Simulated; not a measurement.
# InS monolayer: modes against biaxial strain in the plane of the sheet, part 3 of 3

Wanted: the shifts of the zone-centre modes of InS monolayer with strain.

DFT PBEsol, scalar-relativistic, plane waves, PAW; PAW set soft_1.

So far, highest optical mode at the zone centre (no LO-TO term) (cm⁻¹): step 4 (zone-centre response at rest) 290; step 6 (strain 5 %) 257.

### Step 7. Relaxation of a member: biaxial strain of -3 % in the plane of the sheet

The cell takes a biaxial strain of -3 % in the plane of the sheet. The cell is held, and the atoms relax in it.

Contents of input.yaml:

```yaml
crystal:
  lattice:
    - [3.7288751359, 0.0, 0.0]
    - [-1.8644375679, 3.2293005952, 0.0]
    - [0.0, 0.0, 33.7]
  atoms:
    - { symbol: In, position: [0.3333333333, 0.6666666667, 0.3675504807] }
    - { symbol: In, position: [0.3333333333, 0.6666666667, 0.2852685104] }
    - { symbol: S, position: [0.6666666667, 0.3333333333, 0.4041249203] }
    - { symbol: S, position: [0.6666666667, 0.3333333333, 0.2486940708] }
  periodic: [true, true, false]
kpoints:
  mp_grid: { grid: [9, 9, 1] }
hamiltonian:
  xc: pbesol
  pseudopotentials: { kind: paw, paw: { folder: soft_1 }, xc_functional: pbe }
scf:
  occupations: { method: fixed }
output:
  forces: true
  stress: true
  eigenvalues: true
relax:
  adjacent_minimum: "off"
  f_tol: 0.001
  max_steps: 60
```

The run is started by

```
> dft run input.yaml --threads 4 --pin off --max-ram 16384MiB --backend cpu --events-out ev --progress --plain --runs-dir out
```

Numbers of over 12 decimals in the logs are rounded to 6 here.

Log:

```text
[...]
Crystal: 4 atoms, lattice volume = 405.804 Å³
Basis set: ecut = 420 eV, 7997 PW (Γ), exchange–correlation on 50×50×480 points (8 copies of the dense FFT grid, shifted against one another)
Bands: 23, of which v1, the nominal top of the filled ones, is band 19 counted from 1 (18 counted from 0)
Symmetry: 12 space group operations
[...]
F+E_penalty+E_count = -12822.74129268 eV   max|allowed force component| = 2.292e-5 eV/Å
  cell:  # Å, volume = 405.8039 Å³
    - [3.728875, -2.8867512303378194e-11, 0.0]
    - [-1.864438, 3.229301, 0.0]
    - [0.0, 0.0, 33.7]
  atoms:
    - { symbol: In, position: [0.333333, 0.666667, 0.367514] }
    - { symbol: In, position: [0.333333, 0.666667, 0.285305] }
    - { symbol: S, position: [0.666667, 0.333333, 0.404751] }
    - { symbol: S, position: [0.666667, 0.333333, 0.248068] }
[key lines of the parts left out:]
SCF converged after 2 iterations
Free energy (F): -12822.741293 eV
Fermi energy:    -6.617671 eV
P = ½ c Tr σ = 2.7453 N/m
```

Run time: 18 s. Hardware: 4 threads of Arm Neoverse V1, shared host; peak memory 0.66 GiB.

The steps of the relaxation:

```tsv
step	energy less that of the first step (eV)	largest force component (eV/Å)
1	0.0000	0.1911
2	-0.0037	0.0710
3	-0.0042	0.0097
4	-0.0042	0.0059
5	-0.0042	0.0000
6	-0.0042	0.0000
```

Forces are held to the 12 operations that the run works with; a distortion that breaks them can't arise in this run.

The atoms that moved most (Å):

```tsv
atom	dx	dy	dz	length
S3	0.000	0.000	0.021	0.021
S4	0.000	0.000	-0.021	0.021
```

Final coordinates:

```xyz
4
Lattice="3.7289 0.0000 0.0000 -1.8644 3.2293 0.0000 0.0000 0.0000 33.7000" Properties=species:S:1:pos:R:3
In    0.0000    2.1529   12.3852
In    0.0000    2.1529    9.6148
S     1.8644    1.0764   13.6401
S     1.8644    1.0764    8.3599
```

Numbers from this step:

```yaml
gap_on_the_k_mesh: 2.384 eV
area_per_atom: 3.01 Å²
```

The largest force component left is 0.023 meV/Å.

### Step 8. Zone-centre modes of the member: biaxial strain of -3 % in the plane of the sheet

The zone-centre modes follow for biaxial strain of -3 % in the plane of the sheet.

input.yaml, the sections that differ from step 7:

```yaml
crystal:
  lattice:
    - [3.7288751359, 0.0, 0.0]
    - [-1.8644375679, 3.2293005952, 0.0]
    - [0.0, 0.0, 33.7]
  atoms:
    - { symbol: In, position: [0.3333333333, 0.6666666667, 0.367514319] }
    - { symbol: In, position: [0.3333333333, 0.6666666667, 0.2853046721] }
    - { symbol: S, position: [0.6666666667, 0.3333333333, 0.4047511361] }
    - { symbol: S, position: [0.6666666667, 0.3333333333, 0.248067855] }
  periodic: [true, true, false]
output:
  eigenvalues: true
phonons:
  method: dfpt
# kpoints, hamiltonian, scf: as in step 7
# relax: removed
```

Log:

```text
[...]
Crystal: 4 atoms, lattice volume = 405.804 Å³
Basis set: ecut = 420 eV, 7997 PW (Γ), exchange–correlation on 50×50×480 points (8 copies of the dense FFT grid, shifted against one another)
Bands: 23, of which v1, the nominal top of the filled ones, is band 19 counted from 1 (18 counted from 0)
Symmetry: 12 space group operations
[...]
k-point 1: bands = [... 15 lower, -7.4712, -7.0324, -6.9583, -6.6859, -3.7488, -2.1238, -1.1312, -0.2807]
  k-point 2: bands = [... 15 lower, -8.3306, -7.3928, -7.2837, -6.6177, -3.2002, -2.7163, -1.0377, -0.9651]
  k-point 24: bands = [... 15 lower, -8.8460, -8.6053, -8.1880, -6.8499, -3.2644, -2.8597, -2.0161, -0.9053]
[...]
ASR residual: 8.867e-5 → 0.000e0 eV/Å²; symmetrization residual: 5.554e-6 eV/Å²
[...]
ASR residual per site (eV/Å²): 8.64e-5 8.87e-5 6.93e-5 6.44e-5
[...]
[key lines of the parts left out:]
SCF converged after 10 iterations
Free energy (F): -12822.741293 eV
Fermi energy:    -6.617679 eV
```

Run time: 67 s. Hardware: 4 threads; peak memory 1.3 GiB.

Numbers from this step:

| Property | Result |
| --- | --- |
| sum-rule residual before enforcement | 8.87e-5 eV/Å² |
| highest optical mode at the zone centre (no LO-TO term) | 309.1 cm⁻¹ |
| lowest optical zone-centre mode | 42.03 cm⁻¹ |

Without the LO-TO term. Patterns of degenerate modes are one choice out of their space. The modes at Γ (shares of kinetic energy by element, %):

```tsv
mode	frequency (cm⁻¹)	symmetry	In %	S %
1	0.0	acoustic	78	22
2	0.0	acoustic	78	22
3	0.0	acoustic	78	22
4	42.0	E''	81	19
5	42.0	E''	81	19
6	136.5	A1'	68	32
7	258.5	E''	19	81
8	258.5	E''	19	81
9	260.5	E'	22	78
10	260.5	E'	22	78
11	301.4	A2''	22	78
12	309.1	A1'	32	68
```

The lowest optical mode is real, 42.0 cm⁻¹, and the highest lies at 309.1 cm⁻¹.

Between step 4 and this run (strain -3 %) the value for the highest optical mode at the zone centre (no LO-TO term) moves from 290 cm⁻¹ to 309 cm⁻¹ (+7 %).

### Step 9. All members side by side

The members are set side by side, also those not shown above.

Energies are extrapolated to zero smearing, and E0 is that at rest; the cell is clamped and the atoms are relaxed. State of the crystal along the series:

```tsv
strain (%)	E - E0 (meV/atom)	gap on mesh (eV)
-3	15.45	2.384
-2	6.716	2.226
-1	1.64	2.058
0	0	1.886
1	1.577	1.713
2	6.17	1.54
3	13.58	1.37
4	23.61	1.204
5	36.1	1.043
```

Optical modes are counted from below at rest and tracked from member to member by their patterns, and modes that stay within 0.3 cm⁻¹ of each other stand once; labels, where given, are those at rest; the cell is clamped and the atoms are relaxed. Optical modes along the series:

```tsv
strain (%)	optical mode 1 E'' (cm⁻¹)	optical mode 2 A1' (cm⁻¹)	optical mode 3 E'' (cm⁻¹)	optical mode 4 E' (cm⁻¹)	optical mode 5 A2'' (cm⁻¹)	optical mode 6 A1' (cm⁻¹)
-3	42.03	136.5	258.5	260.5	301.4	309.1
-2	42.13	136	255.9	258	294.9	302.7
-1	42.2	135.4	253.1	255.2	288.3	296.2
0	42.25	134.8	250	252.1	281.7	289.7
1	42.26	134.3	246.7	248.8	275	283.2
2	42.25	133.6	243.1	245.2	268.1	276.7
3	42.21	132.9	239.4	241.5	261.1	270.1
4	42.13	132.2	235.4	237.5	253.9	263.4
5	41.99	131.4	231.3	233.3	246.3	256.8
```

Value and slope at zero strain of a cubic (a lower polynomial where under five rows exist) through the rows within 2 % of rest. Slopes at rest:

```tsv
mode	frequency (cm⁻¹)	shift per percent of strain (cm⁻¹)
optical mode 1 E''	42.2	0.03
optical mode 2 A1'	134.9	-0.58
optical mode 3 E''	250	-3.21
optical mode 4 E'	252.1	-3.18
optical mode 5 A2''	281.7	-6.66
optical mode 6 A1'	289.7	-6.49
```

### Step 10. What came out

```yaml
members: 9
highest_optical_mode_at_the_zone_centre_no_lo_to_term_at_rest: 289.7 cm⁻¹
optical_mode_3_e_shift_per_percent: -3.21 cm⁻¹
optical_mode_4_e_shift_per_percent: -3.18 cm⁻¹
optical_mode_5_a2_shift_per_percent: -6.66 cm⁻¹
optical_mode_6_a1_shift_per_percent: -6.49 cm⁻¹
```

What this shows: The fastest shift in the table of slopes is -6.7 cm⁻¹ for each percent (optical mode 5 A2''). These are harmonic frequencies at zero temperature: anharmonic shifts, linewidths and thermal expansion are left out. The starting cell was built on a prototype and not taken from a measurement. The PAW files were made for PBE; the program adapts parts of them to the functional of the run, but their partial waves stay those of PBE, an approximation that was not tested in this session. Only the zone centre was solved, so an instability at another wavevector cannot show here. In a sheet the LO-TO splitting vanishes at the zone centre, so no such term is missing here.

[Logs are printed without paths, hosts, clocks, repeated set-up lines and the standing remarks that a program may print on its own settings, such as how far it seeks lower states.]

[Hosts, paths, dates, database ids (printed as entryN), source tags and the programs' standing remarks are cut or masked in the printed files.]
